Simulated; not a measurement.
# Doped leads and a thin layer: CaO/NaF, part 2 of 2

Aim: the conductance of CaO/NaF at 300 K as the leads are doped. The lead is CaO rock salt(001) and the layer set into it NaF rock salt(001), on a common net of side 3.323 Å (-2.7 % and +0.0 % against typed lattice constants near PBE's). Layer spacings come from each crystal relaxed along the normal on that net, and the joins take the mean spacing. The first steps treat the bulk crystals alone. LDA has lattice constants of its own, so the true strain differs.

LDA DFT, plane waves, PAW files (the session's first sound run).

So far, transmission at the Fermi level (a spin, zone mean): step 6 (conductance between doped leads, carrier density 2e20 …) 1.2e-5. Also channels of the lower lead: step 6 0.0599.

## (7) Conductance between doped leads, carrier density 2e21 electrons a cm³

Another carrier density.

input.yaml

```yaml
crystal:
  lattice:
    - [3.323, 0.0, 0.0]
    - [0.0, 3.323, 0.0]
    - [0.0, 0.0, 27.9959074745]
  atoms:
    - { symbol: O, position: [0.0, 0.0, 0.0] }
    - { symbol: Ca, position: [0.5, 0.5, 0.0] }
    - { symbol: O, position: [0.5, 0.5, 0.0841560124] }
    - { symbol: Ca, position: [0.0, 0.0, 0.0841560124] }
    - { symbol: O, position: [0.0, 0.0, 0.1683120248] }
    - { symbol: Ca, position: [0.5, 0.5, 0.1683120248] }
    - { symbol: O, position: [0.5, 0.5, 0.2524680372] }
    - { symbol: Ca, position: [0.0, 0.0, 0.2524680372] }
    - { symbol: O, position: [0.0, 0.0, 0.3366240496] }
    - { symbol: Ca, position: [0.5, 0.5, 0.3366240496] }
    - { symbol: O, position: [0.5, 0.5, 0.420780062] }
    - { symbol: Ca, position: [0.0, 0.0, 0.420780062] }
    - { symbol: O, position: [0.0, 0.0, 0.5049360744] }
    - { symbol: Ca, position: [0.5, 0.5, 0.5049360744] }
    - { symbol: O, position: [0.5, 0.5, 0.5890920868] }
    - { symbol: Ca, position: [0.0, 0.0, 0.5890920868] }
    - { symbol: O, position: [0.0, 0.0, 0.6732480992] }
    - { symbol: Ca, position: [0.5, 0.5, 0.6732480992] }
    - { symbol: O, position: [0.5, 0.5, 0.7574041116] }
    - { symbol: Ca, position: [0.0, 0.0, 0.7574041116] }
    - { symbol: F, position: [0.0, 0.0, 0.8390920868] }
    - { symbol: Na, position: [0.5, 0.5, 0.8390920868] }
    - { symbol: F, position: [0.5, 0.5, 0.9183120248] }
    - { symbol: Na, position: [0.0, 0.0, 0.9183120248] }
total_charge: -0.61828
kpoints:
  mp_grid: { grid: [14, 14, 3] }
scf:
  occupations: { method: fermi_dirac, width: 0.02585 }
  max_iter: 120
hamiltonian:
  xc: lda
output:
  eigenvalues: true
  transmission: { leads: [[8, 10]], kmesh: [28, 28] }
  write_potential: true
  write_density: true
  volumetric_format: npy
```

The run is started by

```sh
$ dft run input.yaml --threads 4 --pin off --max-ram 16384MiB --backend cpu --events-out ev --progress --plain --runs-dir out
```

Run time: 11 min. Hardware: 4 threads of Arm Neoverse V1, shared host; peak memory 9.1 GiB; 41 min of CPU time.

Numbers from this step:

```
free energy                                         : -27835.4121 eV
Fermi energy                                        : 11.34 eV
transmission at the Fermi level (a spin, zone mean) : 8.96e-5
channels of the lower lead                          : 0.1926
potential step in the lower lead                    : 17.6 meV
ballistic conductance of the lower lead             : 1.32e14 S/m²
junction conductance                                : 6.25e10 S/m²
error estimates by source, in the log's order       : 0, 0, 9.9, 8.4, 4 %
resistance-area product beyond the leads            : 15.98 Ω um²
```

One spin. The transmission, zone mean by energy, zero at the Fermi level of the second SCF:

```
energy (eV)  transmission, zone mean
     -0.259                   3.3e-5
     -0.233                   3.8e-5
     -0.207                   4.6e-5
     -0.181                   5.5e-5
     -0.155                   6.0e-5
     -0.129                   6.3e-5
     -0.103                   6.4e-5
     -0.078                   7.0e-5
     -0.052                   8.0e-5
     -0.026                   8.7e-5
      0.000                   9.0e-5
      0.026                   9.5e-5
      0.052                   9.5e-5
      0.078                   9.8e-5
      0.103                   1.0e-4
      0.129                   1.1e-4
      0.155                   1.2e-4
      0.181                   1.2e-4
      0.207                   1.2e-4
      0.233                   1.2e-4
      0.259                   1.3e-4
```

One spin. The open channels, zone mean by energy, zero at the Fermi level of the second SCF:

```
energy (eV)  open channels, zone mean
     -0.259                    0.0599
     -0.233                    0.0753
     -0.207                    0.0957
     -0.181                     0.111
     -0.155                     0.121
     -0.129                     0.121
     -0.103                     0.131
     -0.078                     0.147
     -0.052                     0.172
     -0.026                     0.177
      0.000                     0.193
      0.026                     0.203
      0.052                     0.203
      0.078                     0.223
      0.103                     0.233
      0.129                     0.254
      0.155                     0.274
      0.181                     0.274
      0.207                     0.279
      0.233                     0.284
      0.259                     0.305
```

Transmission over k1 and k2. At 0.0000 eV from the Fermi level.

Ten even steps from '0' (0.00 × 1e-3) to '9' (1.57 × 1e-3), each cell a mean:
```
9875200000000000000000002578
7753300000000000000000003357
2333200000000000000000002333
0000000000000000000000000000
0000000000000000000000000000
0000000000000000000000000000
0000000000000000000000000000
0000000000000000000000000000
0000000000000010000000000000
0000000000000000000000000000
0000000000010010010000000000
0000000000000000000000000000
0000000000000010000000000000
0000000000000000000000000000
0000000000000000000000000000
0000000000000000000000000000
0000000000000000000000000000
0000000000000000000000000000
0233100000000000000000001332
7653300000000000000000003356
9875200000000000000000002578
9986000000000000000000000689
```
Columns: k1 (b1) from -0.5 to 0.464; rows upwards: k2 (b2) from -0.5 to 0.464.

Open channels of the lower lead over k1 and k2. At 0.0000 eV from the Fermi level.

Values, 12 rows by 16 columns, each cell a mean:
```
2.00 1.76 0.98 0.00 0.00 0.00 0.00 0.00 0.00 0.00 0.00 0.00 0.00 0.29 1.37 1.94
0.76 0.76 0.61 0.00 0.00 0.00 0.00 0.00 0.00 0.00 0.00 0.00 0.00 0.20 0.71 0.88
0.00 0.00 0.00 0.00 0.00 0.00 0.00 0.00 0.00 0.00 0.00 0.00 0.00 0.00 0.00 0.00
0.00 0.00 0.00 0.00 0.00 0.00 0.00 0.00 0.00 0.00 0.00 0.00 0.00 0.00 0.00 0.00
0.00 0.00 0.00 0.00 0.00 0.00 0.04 0.53 0.71 0.27 0.00 0.00 0.00 0.00 0.00 0.00
0.00 0.00 0.00 0.00 0.00 0.00 0.63 1.00 1.00 0.96 0.24 0.00 0.00 0.00 0.00 0.00
0.00 0.00 0.00 0.00 0.00 0.00 0.37 0.94 1.00 0.76 0.12 0.00 0.00 0.00 0.00 0.00
0.00 0.00 0.00 0.00 0.00 0.00 0.00 0.16 0.29 0.04 0.00 0.00 0.00 0.00 0.00 0.00
0.00 0.00 0.00 0.00 0.00 0.00 0.00 0.00 0.00 0.00 0.00 0.00 0.00 0.00 0.00 0.00
0.06 0.14 0.12 0.00 0.00 0.00 0.00 0.00 0.00 0.00 0.00 0.00 0.00 0.04 0.14 0.14
1.55 1.27 0.86 0.00 0.00 0.00 0.00 0.00 0.00 0.00 0.00 0.00 0.00 0.29 1.04 1.53
2.00 1.96 0.86 0.00 0.00 0.00 0.00 0.00 0.00 0.00 0.00 0.00 0.00 0.16 1.51 2.00
```
Columns: k1 (b1) from -0.5 to 0.464; rows upwards: k2 (b2) from -0.5 to 0.464.

G = 6.3e10 S/m² (1/G = 16.0 Ω µm²), 4.9 times the step before of this kind. The largest error estimate is 9.9 %, from the mesh across the current. In the worse lead the potential repeats within 18 meV, which the program lets pass, though it still puts 8.4 % of error on the junction's conductance through them.

## (8) Conductance between doped leads, carrier density 5e20 electrons a cm³

input.yaml, as its differences from that of step 7:

```diff
@@ -30,3 +30,3 @@
     - { symbol: Na, position: [0.0, 0.0, 0.9183120248] }
-total_charge: -0.61828
+total_charge: -0.15457
 kpoints:
```

Wall time 10 min (4 threads); peak memory 9.2 GiB; 39 min of CPU time.

G = 5.0e10 S/m² (1/G = 20.0 Ω µm²), 0.80 times the step before of this kind, a change inside the error estimates. The largest error estimate is 193 %, from the mesh across the current. In the worse lead the potential repeats within 20 meV, which the program lets pass, though it still puts 36 % of error on the junction's conductance through them.

## (9) The runs side by side

This step: Conductance of a barrier between doped leads against the carrier density.

No new run: the results side by side.

Ladder, by row:

```csv
level,run,conductance_crystal_0,G (S/m²),resistance beyond half of each lead's own (Ω µm²),lead_level,core seconds
2e20,converged,3.53e13,1.28e10,77.9,0,2393
2e21,converged,1.32e14,6.25e10,15.98,0,2440
5e20,converged,5.27e13,4.99e10,20,0,2329
```

## (10) A repeat with changed settings

This step: LDA DFT, plane waves, PAW files; ballistic transmission by layer matching, the first crystal as both leads; changed: output.transmission.kmesh = [42, 42], output.transmission.kmesh = [42, 42].

This run repeats an earlier one, its twin (the doped run, CaO 10 / NaF 2), with one setting changed (output.transmission.kmesh; files written aside). It is meant to test whether the mesh across the current is converged. Where the input is shown as a difference, that is against the step before, not the twin.

input.yaml, as its differences from that of step 8:

```diff
@@ -30,3 +30,3 @@
     - { symbol: Na, position: [0.0, 0.0, 0.9183120248] }
-total_charge: -0.15457
+total_charge: -0.06183
 kpoints:
@@ -40,3 +40,3 @@
   eigenvalues: true
-  transmission: { leads: [[8, 10]], kmesh: [28, 28] }
+  transmission: { leads: [[8, 10]], kmesh: [42, 42] }
   write_potential: true
```

Elapsed: 17 min, on 4 threads; peak memory 13 GiB.

Numbers from this step:

```
free energy                                         : -27841.6513 eV
Fermi energy                                        : 11.05 eV
transmission at the Fermi level (a spin, zone mean) : 1.25e-5
channels of the lower lead                          : 0.05385
potential step in the lower lead                    : 18.1 meV
ballistic conductance of the lower lead             : 3.51e13 S/m²
junction conductance                                : 1.29e10 S/m²
error estimates by source, in the log's order       : 1.6, 0, 15.7, 69.3, 29.6 %
resistance-area product beyond the leads            : 77.59 Ω um²
```

One spin. Transmission, zone mean against energy, zero at the Fermi level of the second SCF:

```csv
energy (eV),"transmission, zone mean"
-0.259,0
-0.233,0
-0.207,0
-0.181,0
-0.155,0
-0.129,0
-0.103,7.3e-7
-0.078,2.4e-6
-0.052,5.1e-6
-0.026,8.8e-6
0.000,1.3e-5
0.026,1.5e-5
0.052,2.0e-5
0.078,2.3e-5
0.103,1.8e-4
0.129,3.1e-5
0.155,3.6e-5
0.181,3.9e-5
0.207,6.5e-5
0.233,4.9e-5
0.259,6.3e-5
```

One spin. Table of open channels, zone mean by energy, zero at the Fermi level of the second SCF:

```
energy (eV)  open channels, zone mean
     -0.259                         0
     -0.233                         0
     -0.207                         0
     -0.181                         0
     -0.155                         0
     -0.129                         0
     -0.103                   0.00170
     -0.078                    0.0153
     -0.052                    0.0266
     -0.026                    0.0425
      0.000                    0.0539
      0.026                    0.0584
      0.052                    0.0765
      0.078                    0.0811
      0.103                    0.0947
      0.129                     0.108
      0.155                     0.122
      0.181                     0.124
      0.207                     0.145
      0.233                     0.163
      0.259                     0.176
```

Transmission over k1 and k2. At 0.0000 eV from the Fermi level.

Ten even steps from '_' (0.00 × 1e-4) to '@' (8.16 × 1e-4), each cell a mean:
```
%%**::__________________________________________________--##
....____________________________________________________....
____________________________________________________________
____________________________________________________________
____________________________________________________________
____________________________________________________________
____________________________________________________________
____________________________________________________________
____________________________________________________________
____________________________..______________________________
____________________________..__..__________________________
____________________________......__________________________
____________________________________________________________
____________________________________________________________
____________________________________________________________
____________________________________________________________
____________________________________________________________
____________________________________________________________
____________________________________________________________
____________________________________________________________
====..__________________________________________________::==
@@%%::__________________________________________________--%%
```
Columns: k1 (b1) from -0.5 to 0.476; rows upwards: k2 (b2) from -0.5 to 0.476.

Open channels of the lower lead over k1 and k2. At 0.0000 eV from the Fermi level.

Ten even steps from '_' (0.00) to '@' (2.00), each cell a mean:
```
@@%%==__________________________________________________**@@
==::::__________________________________________________::--
____________________________________________________________
____________________________________________________________
____________________________________________________________
____________________________________________________________
____________________________________________________________
____________________________________________________________
____________________________________________________________
____________________________::::..__________________________
__________________________::======__________________________
__________________________..====--__________________________
____________________________________________________________
____________________________________________________________
____________________________________________________________
____________________________________________________________
____________________________________________________________
____________________________________________________________
____________________________________________________________
____________________________________________________________
@@**==__________________________________________________++##
@@@@**________________________________________________..%%@@
```
Columns: k1 (b1) from -0.5 to 0.476; rows upwards: k2 (b2) from -0.5 to 0.476.

The conductance is 1.3e10 S/m² against 1.3e10 S/m² in the twin: no change within 1 %, at 1.7 times the CPU time.

## (11) Results

```json
{
 "conductance, 2e20 electrons a cm³": "1.3e10 S/m²",
 "conductance, 2e21 electrons a cm³": "6.3e10 S/m²",
 "conductance, 5e20 electrons a cm³": "5.0e10 S/m²"
}
```

In words: From 2e20 electrons a cm³ to 2e21 electrons a cm³ the conductance goes from 1.3e10 S/m² to 6.3e10 S/m², as the density to the power ln(4.87) / ln(10) = 0.69. The lead's own ballistic conductance grows with the power 0.57, on the same typed meshes. Against the lead's own ballistic conductance the layer passes 0.036 % at the lowest density and 0.047 % at the highest. The program's largest error estimate on these conductances is 193 %, from the mesh across the current, in the run that gave 5.0e10 S/m², so that value may be off by a large factor, and what is derived from it shares the doubt. The densities are means over the cell: the compensating background is uniform, while the carriers settle where the band edge favours them, so the layer is left charged and its barrier shifts with the density. The mesh is typed, not refined.

[Logs are printed without paths, hosts, clocks, repeated set-up lines and the standing remarks that a program may print on its own settings, such as how far it seeks lower states.]

[Hosts, paths, dates, database ids (printed as entryN), source tags and the programs' standing remarks are cut or masked in the printed files.]
